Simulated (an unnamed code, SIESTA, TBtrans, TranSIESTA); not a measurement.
## Green-function transport: Pb(111) with the stacking steps -

Which level of theory is enough for the transmission of Pb(111) with the stacking steps -? The current runs along the third cell vector; the first and last atoms are layers of the leads.

Program: SIESTA 5.4.2, TranSIESTA 5.4.2, TBtrans 5.4.2 and the unnamed code. Level of theory: PBE, numerical atomic orbitals (DZP), PseudoDojo norm-conserving files converted to PSML; other levels are named step by step, in the first sound run; inputs show where later runs differ. Results are calculated unless marked as measured.

This is a report of a sequence of runs, with most program output left out.

### Step 1. Set-up

The cell holds 14 atoms: 14 Pb. Its edges and angles: a = 3.557 Å, b = 3.557 Å, c = 40.657 Å, α = 90.0°, β = 90.0°, γ = 60.0°. Regions: left electrode layer, 3 atoms (3 Pb); scattering region, 8 atoms (8 Pb); right electrode layer, 3 atoms (3 Pb). The structure's axis is c.

Coordinates:

```
Pb
1.0
     3.55675    0.00000    0.00000
     1.77837    3.08023    0.00000
     0.00000    0.00000   40.65701
Pb
14
Direct
  0.00000 0.00000 0.03571
  0.33333 0.33333 0.10714
  0.66667 0.66667 0.17857
  0.00000 0.00000 0.25000
  0.33333 0.33333 0.32143
  0.66667 0.66667 0.39286
  0.33333 0.33333 0.46429
  0.66667 0.66667 0.53571
  0.00000 0.00000 0.60714
  0.33333 0.33333 0.67857
  0.66667 0.66667 0.75000
  0.00000 0.00000 0.82143
  0.33333 0.33333 0.89286
  0.66667 0.66667 0.96429
```

### Step 2. The electrode

First the electrode alone: a periodic run of one principal layer, saved for the self-energies. Its Fermi level is the reference for all that follows.

ELEC.fdf

```
SystemLabel ELEC
NumberOfAtoms 3
NumberOfSpecies 1
%block ChemicalSpeciesLabel
  1 82 Pb
%endblock ChemicalSpeciesLabel
LatticeConstant 1.0 Ang
%block LatticeVectors
  3.556747 0.000000 0.000000
  1.778374 3.080233 0.000000
  0.000000 0.000000 8.712216
%endblock LatticeVectors
AtomicCoordinatesFormat Ang
%block AtomicCoordinatesAndAtomicSpecies
  0.000000 0.000000 1.452036 1
  1.778374 1.026744 4.356108 1
  3.556747 2.053489 7.260180 1
%endblock AtomicCoordinatesAndAtomicSpecies
XC.Functional GGA
XC.Authors PBE
PAO.BasisSize DZP
PAO.EnergyShift 0.01 Ry
PAO.SplitNorm 0.15
Mesh.Cutoff 250 Ry
ElectronicTemperature 300 K
Spin non-polarized
MaxSCFIterations 200
SCF.MustConverge true
SCF.DM.Tolerance 0.0001
SCF.H.Tolerance 0.001 eV
SCF.Mixer.Method Pulay
SCF.Mixer.Weight 0.05
SCF.Mixer.History 10
WriteMullikenPop 1
%block kgrid.MonkhorstPack
  8 0 0 0.0
  0 8 0 0.0
  0 0 12 0.0
%endblock kgrid.MonkhorstPack
Diag.ParallelOverK true
TS.HS.Save true
TS.DE.Save true
```

Started as:

```sh
OMP_NUM_THREADS=1 mpirun -n 4 siesta ELEC.fdf > dzp.lead.out
```

This step gave:

* free energy: -5743.1928 eV
* Fermi energy: -3.184 eV
* orbitals: 54
* largest coupling past the next principal layer: 0 eV

SIESTA lists orbital radii in bohr. The longest on the lead's atoms, 7.64 bohr, is 4.04 Å, so two such orbitals overlap up to 8.09 Å; the nearest atoms of layers two apart are 11.80 Å apart. The projectors of the pseudopotentials let the Hamiltonian reach a little farther than the overlap.

The open system couples each principal layer to its neighbours alone. The stored Hamiltonian has no element past the next layer.

### Step 3. The junction at zero bias, case PBE, DZP

This step: PBE, numerical atomic orbitals (DZP), PseudoDojo norm-conserving files converted to PSML; open system by non-equilibrium Green functions (TranSIESTA 5.4.2).

Now the junction itself. A periodic cycle gives a start, then the density is found from Green functions with open boundaries, summed on a complex contour that starts below the deepest valence shell.

DEV.fdf

```
SystemLabel DEV
NumberOfAtoms 14
NumberOfSpecies 1
%block ChemicalSpeciesLabel
  1 82 Pb
%endblock ChemicalSpeciesLabel
LatticeConstant 1.0 Ang
%block LatticeVectors
  3.556747 0.000000 0.000000
  1.778374 3.080233 0.000000
  0.000000 0.000000 40.657006
%endblock LatticeVectors
AtomicCoordinatesFormat Ang
%block AtomicCoordinatesAndAtomicSpecies
  0.000000 0.000000 1.452036 1
  1.778374 1.026744 4.356108 1
  3.556747 2.053489 7.260180 1
  0.000000 0.000000 10.164251 1
  1.778374 1.026744 13.068323 1
  3.556747 2.053489 15.972395 1
  1.778374 1.026744 18.876467 1
  3.556747 2.053489 21.780539 1
  0.000000 0.000000 24.684611 1
  1.778374 1.026744 27.588683 1
  3.556747 2.053489 30.492754 1
  0.000000 0.000000 33.396826 1
  1.778374 1.026744 36.300898 1
  3.556747 2.053489 39.204970 1
%endblock AtomicCoordinatesAndAtomicSpecies
XC.Functional GGA
XC.Authors PBE
PAO.BasisSize DZP
PAO.EnergyShift 0.01 Ry
PAO.SplitNorm 0.15
Mesh.Cutoff 250 Ry
ElectronicTemperature 300 K
Spin non-polarized
MaxSCFIterations 200
SCF.MustConverge true
SCF.DM.Tolerance 0.002
SCF.H.Tolerance 0.03 eV
TS.SCF.DM.Tolerance 0.0001
TS.SCF.H.Tolerance 2.205e-04 Ry
SCF.Mixer.Method Pulay
SCF.Mixer.Weight 0.05
SCF.Mixer.History 10
WriteMullikenPop 1
%block kgrid.MonkhorstPack
  8 0 0 0.0
  0 8 0 0.0
  0 0 2 0.0
%endblock kgrid.MonkhorstPack
%block TS.Elecs
  Left
  Right
%endblock TS.Elecs
%block TS.Elec.Left
  HS ELEC.TSHS
  DM-init bulk
  chemical-potential Left
  semi-inf-direction -A3
  electrode-position 1
  bulk true
  Eta 0.0001 eV
  Out-of-core true
  tbt.Out-of-core false
%endblock TS.Elec.Left
%block TS.Elec.Right
  HS ELEC.TSHS
  DM-init bulk
  chemical-potential Right
  semi-inf-direction +A3
  electrode-position end -1
  bulk true
  Eta 0.0001 eV
  Out-of-core true
  tbt.Out-of-core false
%endblock TS.Elec.Right
%block TS.ChemPots
  Left
  Right
%endblock TS.ChemPots
%block TS.ChemPot.Left
  mu V/2
  contour.eq
    begin
      C-Left
      T-Left
    end
%endblock TS.ChemPot.Left
%block TS.Contour.C-Left
  part circle
  from -40.0 eV + V/2 to -10 kT + V/2
  points 25
  method g-legendre
%endblock TS.Contour.C-Left
%block TS.Contour.T-Left
  part tail
  from prev to inf
  points 10
  method g-fermi
%endblock TS.Contour.T-Left
%block TS.ChemPot.Right
  mu -V/2
  contour.eq
    begin
      C-Right
      T-Right
    end
%endblock TS.ChemPot.Right
%block TS.Contour.C-Right
  part circle
  from -40.0 eV - V/2 to -10 kT - V/2
  points 25
  method g-legendre
%endblock TS.Contour.C-Right
%block TS.Contour.T-Right
  part tail
  from prev to inf
  points 10
  method g-fermi
%endblock TS.Contour.T-Right
TS.Elecs.Neglect.Principal true
TS.Contours.Eq.Pole 2.5 eV
%block TS.Contours.nEq
  neq
%endblock TS.Contours.nEq
%block TS.Contour.nEq.neq
  part line
  from -|V|/2 - 5 kT to |V|/2 + 5 kT
  delta 0.02 eV
  method mid-rule
%endblock TS.Contour.nEq.neq
Diag.ParallelOverK true
SaveElectrostaticPotential true
DM.UseSaveDM true
SolutionMethod transiesta
TS.Voltage 0 eV
TS.SCF.dQ.Converge false
TS.Contours.nEq.Eta 0.005 eV
```

Started as:

```sh
OMP_NUM_THREADS=1 mpirun -n 4 siesta DEV.fdf > dzp.scf0.out
```

Numbers from this step:

| Quantity | Value |
| --- | --- |
| orbitals | 252 |
| excess charge of the open region | -0.00403 e |

The open region is not held to a fixed charge; it ends 0.0040 electron under neutrality, which is small.

### Step 4. Transmission at zero bias, case PBE, DZP

This step: PBE, numerical atomic orbitals (DZP), PseudoDojo norm-conserving files converted to PSML; open system by non-equilibrium Green functions (TBtrans 5.4.2).

T(E) comes from the Green function of the saved Hamiltonian with both leads attached, energy by energy.

TBT.fdf

```
TS.Voltage 0 eV
%block TBT.k
  14 0 0 0.0
  0 14 0 0.0
  0 0 1 0.0
%endblock TBT.k
%block TBT.Contour.line
  from -1.02 eV to 1.02 eV
  delta 0.04 eV
  method mid-rule
%endblock TBT.Contour.line
TBT.T.Bulk true
TBT.DOS.Gf true
TBT.T.Eig 0
TBT.Elecs.Eta 0.0001 eV
%include DEV.fdf
```

Started as:

```sh
OMP_NUM_THREADS=1 mpirun -n 4 tbtrans TBT.fdf > dzp.tbt0.out
```

This step gave:

```yaml
transmission_at_the_fermi_level: 1.035
open_channels_of_the_lead: 1.229
conductance: 1.057 G₀
conductance_per_area: 7.47e14 S/m²
```

One spin. The transmission by energy, zero at the Fermi level:

energy (eV), transmission and a bar from the least value:
```
   -1.000       0.96 ##
   -0.920       0.96 ##
   -0.800       0.93 
   -0.720       0.97 ###
   -0.600       1.02 ########
   -0.520       1.12 #################
   -0.440       1.10 ################
   -0.320       1.06 ############
   -0.240       1.01 #######
   -0.160       1.03 #########
   -0.080       1.06 ############
   -0.040       1.04 ##########
    0.000       1.03 #########
    0.040       1.10 ###############
    0.160       1.08 #############
    0.240       1.08 ##############
    0.320       1.09 ###############
    0.440       1.15 ####################
    0.520       1.19 ########################
    0.600       1.15 ####################
    0.720       1.05 ##########
    0.800       1.08 ##############
    0.920       1.20 #########################
    1.000       1.26 ##############################
```

At the mean Fermi level; k in fractions of b1, b2. Transmission by k, the first 40 of 100 rows:

```csv
k1,k2,weight,t
-0.4286,1.17e-17,0.0102,0.9762
-0.3571,2.10e-17,0.0102,1.815
-0.2857,2.23e-17,0.0102,1.964
-0.2143,5.85e-18,0.0102,0.9999
-0.1429,1.11e-17,0.0102,1
-0.07143,5.57e-18,0.0102,1
0,0,0.005102,1
0.5,-1.85e-17,0.005102,1.09e-9
-0.4286,0.07143,0.0102,0.8611
-0.3571,0.07143,0.0102,0.9872
-0.2857,0.07143,0.0102,1.965
-0.2143,0.07143,0.0102,0.2132
-0.1429,0.07143,0.0102,0.9999
-0.07143,0.07143,0.0102,1
0,0.07143,0.0102,1
0.07143,0.07143,0.0102,1
0.1429,0.07143,0.0102,1
0.2143,0.07143,0.0102,0.9999
0.2857,0.07143,0.0102,0.2136
0.3571,0.07143,0.0102,1.965
0.4286,0.07143,0.0102,0.9872
0.5,0.07143,0.0102,0.8611
-0.4286,0.1429,0.0102,4.22e-8
-0.3571,0.1429,0.0102,0.9947
-0.2857,0.1429,0.0102,0.9945
-0.2143,0.1429,0.0102,1.836
-0.1429,0.1429,0.0102,0.9999
-0.07143,0.1429,0.0102,0.9999
0,0.1429,0.0102,1
0.07143,0.1429,0.0102,1
0.1429,0.1429,0.0102,1
0.2143,0.1429,0.0102,0.9999
0.2857,0.1429,0.0102,0.9999
0.3571,0.1429,0.0102,1.836
0.4286,0.1429,0.0102,0.9945
0.5,0.1429,0.0102,0.9947
-0.4286,0.2143,0.0102,1.339
-0.3571,0.2143,0.0102,1.339
-0.2857,0.2143,0.0102,0.1645
-0.2143,0.2143,0.0102,0.8925
```

Mulliken DOS an atom, one spin over height of the atomic layer and energy from the Fermi level.

Ten even steps from '_' (0.187 states/eV) to '@' (0.364 states/eV), each cell a mean:
```
%%******##%%**##
##**====**##**##
####++++####**%%
**++==--++**++##
**++++++++****##
**==++++==******
==--------==++++
::::====::::--::
..::::::::..::::
..::----::..----
--==%%%%==--====
::--======..::::
..::....::......
....____....__..
==--------==----
==++++++======++
==++====++++**++
**%%%%%%%%##@@##
--==========++==
__..::::....____
__..____..______
__..____..______
```
Columns: height of the atomic layer (Å) from 10.2 to 30.5; rows upwards: energy from the Fermi level (eV) from -1 to 1.

One spin. The open channels of the lead by energy, zero at the Fermi level:

energy (eV), open channels of the lead and a bar from the least value:
```
   -1.000       1.05 
   -0.920       1.05 
   -0.800       1.05 
   -0.720       1.14 ######
   -0.600       1.23 ###########
   -0.520       1.29 ###############
   -0.440       1.26 #############
   -0.320       1.26 #############
   -0.240       1.17 #######
   -0.160       1.17 ########
   -0.040       1.23 ###########
    0.000       1.23 ###########
    0.040       1.29 ###############
    0.160       1.26 #############
    0.240       1.26 #############
    0.320       1.26 #############
    0.440       1.38 #####################
    0.520       1.44 ########################
    0.600       1.38 #####################
    0.720       1.32 #################
    0.800       1.41 ######################
    0.920       1.48 ###########################
    1.000       1.54 ##############################
```

One spin; device region. The density of states, device by energy, zero at the Fermi level; read off at these points:

energy (eV), density of states, device (states/eV) and a bar from the least value:
```
   -1.000       1.59 
   -0.920       1.57 
   -0.880       1.58 
   -0.800       1.69 ###
   -0.720       1.89 #######
   -0.640       2.58 #####################
   -0.600       2.99 ##############################
   -0.520       2.24 ##############
   -0.440       2.19 #############
   -0.360       2.18 #############
   -0.320       2.09 ###########
   -0.240       1.68 ##
   -0.160       1.66 ##
   -0.120       1.77 ####
   -0.040       1.99 #########
    0.000       2.02 #########
    0.040       1.92 ########
    0.080       2.81 ##########################
    0.120       1.88 #######
    0.160       1.79 #####
    0.240       1.80 #####
    0.320       1.92 #######
    0.360       2.02 ##########
    0.440       2.18 #############
    0.520       2.30 ################
    0.560       2.46 ###################
    0.600       2.37 #################
    0.640       2.32 ################
    0.720       2.29 ###############
    0.760       2.57 #####################
    0.800       2.47 ###################
    0.880       2.31 ################
    0.920       2.49 ####################
    1.000       2.57 #####################
```

The conductance is 1.06 G0. By hand: With G0 = 2e²/h = 77.48 µS, G = 1.06 × 77.48 µS = 81.9 µS, a resistance of 12.2 kΩ a cell. Per area that is a resistance of 0.00134 Ω µm², or 0.205 fΩ m² once the contact resistance of the lead's 1.248 channels (thermal mean) is taken off.

### Step 5. The same cell by plane waves

This step: PBE, plane waves with PAW; transmission by layers (unnamed code).

Plane waves have no basis tied to the atoms, so this run checks the orbital bases from outside. It uses PAW potentials and a periodic cell whose end atoms stand for the leads. Level: PBE, plane waves with PAW; transmission by layers.

input.yaml

```yaml
crystal:
  lattice:
    - [3.5567471094, 0.0, 0.0]
    - [1.7783735547, 3.0802333515, 0.0]
    - [0.0, 0.0, 40.6570059563]
  atoms:
    - { symbol: Pb, position: [0.0, 0.0, 0.0357142857] }
    - { symbol: Pb, position: [0.333333333, 0.333333333, 0.1071428571] }
    - { symbol: Pb, position: [0.666666667, 0.666666667, 0.1785714286] }
    - { symbol: Pb, position: [0.0, 0.0, 0.25] }
    - { symbol: Pb, position: [0.333333333, 0.333333333, 0.3214285714] }
    - { symbol: Pb, position: [0.666666667, 0.666666667, 0.3928571429] }
    - { symbol: Pb, position: [0.333333333, 0.333333333, 0.4642857143] }
    - { symbol: Pb, position: [0.666666667, 0.666666667, 0.5357142857] }
    - { symbol: Pb, position: [0.0, 0.0, 0.6071428571] }
    - { symbol: Pb, position: [0.333333333, 0.333333333, 0.6785714286] }
    - { symbol: Pb, position: [0.666666667, 0.666666667, 0.75] }
    - { symbol: Pb, position: [0.0, 0.0, 0.8214285714] }
    - { symbol: Pb, position: [0.333333333, 0.333333333, 0.8928571429] }
    - { symbol: Pb, position: [0.666666667, 0.666666667, 0.9642857143] }
kpoints:
  mp_grid: { grid: [8, 8, 1] }
hamiltonian:
  xc: pbe
scf:
  occupations: { method: fermi_dirac, width: 0.05 }
output:
  transmission: { leads: [[0, 3]], e_range: [-1.0, 1.0], de: 0.04, kmesh: [14, 14] }
  write_potential: true
  write_density: true
  volumetric_format: npy
```

Started as:

```sh
dft run input.yaml --threads 4 --pin off --max-ram 7168MiB --backend cpu --events-out ev --progress --plain --runs-dir out
```

The job ended after 2.1 min (4 threads; peak memory 1.4 GiB; 8 min of CPU time).

Numbers from this step:

| Quantity | Value |
| --- | --- |
| free energy | -166689.8121 eV |
| transmission at the Fermi level | 1.042 |

One spin. Table of transmission by energy, zero at the Fermi level:

energy (eV), transmission and a bar from the least value:
```
   -1.000       0.92 
   -0.960       0.95 ###
   -0.880       0.96 ####
   -0.840       0.95 ###
   -0.800       0.95 ###
   -0.720       0.92 #
   -0.680       0.94 ##
   -0.640       0.98 #######
   -0.560       1.01 #########
   -0.520       1.08 ################
   -0.440       1.11 ###################
   -0.400       1.10 #################
   -0.360       1.08 ################
   -0.280       1.06 ##############
   -0.240       1.02 ##########
   -0.200       1.00 ########
   -0.120       1.02 ##########
   -0.080       1.02 ##########
   -0.040       1.05 #############
    0.000       1.04 ############
    0.040       1.02 ##########
    0.080       1.07 ###############
    0.120       1.09 #################
    0.200       1.08 ###############
    0.240       1.05 #############
    0.280       1.08 ################
    0.360       1.09 #################
    0.400       1.12 ###################
    0.440       1.13 #####################
    0.520       1.16 #######################
    0.560       1.18 #########################
    0.640       1.14 #####################
    0.680       1.13 ####################
    0.720       1.05 ############
    0.800       1.04 ###########
    0.840       1.09 #################
    0.880       1.14 ######################
    0.960       1.19 ##########################
    1.000       1.23 ##############################
```

One spin. Open channels of the lead against energy, zero at the Fermi level:

```csv
energy (eV),open channels of the lead
-1.000,1.05
-0.960,1.05
-0.880,1.05
-0.840,1.05
-0.800,1.05
-0.720,1.05
-0.680,1.11
-0.640,1.20
-0.560,1.23
-0.520,1.29
-0.440,1.29
-0.400,1.26
-0.360,1.26
-0.280,1.26
-0.240,1.26
-0.200,1.11
-0.120,1.17
-0.080,1.17
-0.040,1.23
0.000,1.23
0.040,1.23
0.080,1.23
0.120,1.29
0.200,1.26
0.240,1.26
0.280,1.26
0.360,1.29
0.400,1.35
0.440,1.35
0.520,1.38
0.560,1.44
0.640,1.38
0.680,1.38
0.720,1.32
0.800,1.44
0.840,1.47
0.880,1.44
0.960,1.47
1.000,1.54
```

The transmission at the Fermi level is 1.04.

The transmission at the Fermi level comes to 1.04.

### Step 6. Self-consistent junction, 0 V, case periodic cell

This step: PBE, numerical atomic orbitals (DZP), PseudoDojo norm-conserving files converted to PSML; periodic run of the junction (SIESTA 5.4.2).

Changed here: periodic cell. A periodic run needs no contour and no self-energies in its cycle; at zero bias it agrees with the open one where the leads screen well.

DEV.fdf: that of step 3 with these lines changed.

```diff
@@ -39,6 +39,4 @@
 SCF.MustConverge true
-SCF.DM.Tolerance 0.002
-SCF.H.Tolerance 0.03 eV
-TS.SCF.DM.Tolerance 0.0001
-TS.SCF.H.Tolerance 2.205e-04 Ry
+SCF.DM.Tolerance 0.0001
+SCF.H.Tolerance 0.001 eV
 SCF.Mixer.Method Pulay
@@ -136,5 +134,3 @@
 DM.UseSaveDM true
-SolutionMethod transiesta
-TS.Voltage 0 eV
-TS.SCF.dQ.Converge false
-TS.Contours.nEq.Eta 0.005 eV
+SolutionMethod diagon
+TS.HS.Save true
```

Started as:

```sh
OMP_NUM_THREADS=1 mpirun -n 4 siesta DEV.fdf > periodic.scf0.out
```

Counted from each run's Fermi level, the end layer's on-site energies lie 0.038 eV from those of the bulk electrode, a small step on average.

### Step 7. T(E) at 0 V, case periodic cell

This step: PBE, numerical atomic orbitals (DZP), PseudoDojo norm-conserving files converted to PSML; Hamiltonian of the periodic cell between leads' self-energies (TBtrans 5.4.2).

TBT.fdf: that of step 4 with these lines changed.

```diff
@@ -1,2 +1,3 @@
 TS.Voltage 0 eV
+TBT.HS DEV.TSHS
 %block TBT.k
```

Started as:

```sh
OMP_NUM_THREADS=1 mpirun -n 4 tbtrans TBT.fdf > periodic.tbt0.out
```

One spin. The transmission by energy, zero at the Fermi level:

```csv
energy (eV),transmission
-1.000,0.945
-0.920,0.954
-0.800,0.942
-0.720,0.988
-0.640,1.03
-0.600,0.954
-0.520,1.12
-0.440,1.11
-0.320,1.08
-0.240,1.00
-0.160,1.02
-0.080,1.08
-0.040,1.07
0.000,1.03
0.040,1.09
0.120,1.12
0.160,1.08
0.240,1.07
0.320,1.09
0.440,1.14
0.520,1.18
0.600,1.15
0.720,1.05
0.800,1.08
0.920,1.18
1.000,1.26
```

The conductance is 1.06 G0, 0.56 % over that of the case PBE, DZP. Per area that is a resistance of 0.00133 Ω µm², or 0.198 fΩ m² once the contact resistance of the lead's 1.248 channels (thermal mean) is taken off.

### Step 8. Self-consistent junction, 0 V, case basis DZ

This step: PBE, numerical atomic orbitals (DZ), PseudoDojo norm-conserving files converted to PSML; open system by non-equilibrium Green functions (TranSIESTA 5.4.2).

Changed here: basis DZ. A smaller basis is cheaper as a rule and a larger one more complete; the conductance shows what that is worth. The electrode was run again at this level first.

DEV.fdf: that of step 6 with these lines changed.

```diff
@@ -31,3 +31,3 @@
 XC.Authors PBE
-PAO.BasisSize DZP
+PAO.BasisSize DZ
 PAO.EnergyShift 0.01 Ry
@@ -39,4 +39,6 @@
 SCF.MustConverge true
-SCF.DM.Tolerance 0.0001
-SCF.H.Tolerance 0.001 eV
+SCF.DM.Tolerance 0.002
+SCF.H.Tolerance 0.03 eV
+TS.SCF.DM.Tolerance 0.0001
+TS.SCF.H.Tolerance 2.205e-04 Ry
 SCF.Mixer.Method Pulay
@@ -134,3 +136,5 @@
 DM.UseSaveDM true
-SolutionMethod diagon
-TS.HS.Save true
+SolutionMethod transiesta
+TS.Voltage 0 eV
+TS.SCF.dQ.Converge false
+TS.Contours.nEq.Eta 0.005 eV
```

Started as:

```sh
OMP_NUM_THREADS=1 mpirun -n 4 siesta DEV.fdf > dz.scf0.out
```

The open region is not held to a fixed charge; it ends 0.0046 electron under neutrality, which is small.

(Continued in part 2 of 2.)

[Logs are printed without paths, hosts, clocks, repeated set-up lines and the standing remarks that a program may print on its own settings, such as how far it seeks lower states.]

[Hosts, paths, dates, database ids (printed as entryN), source tags and the programs' standing remarks are cut or masked in the printed files.]
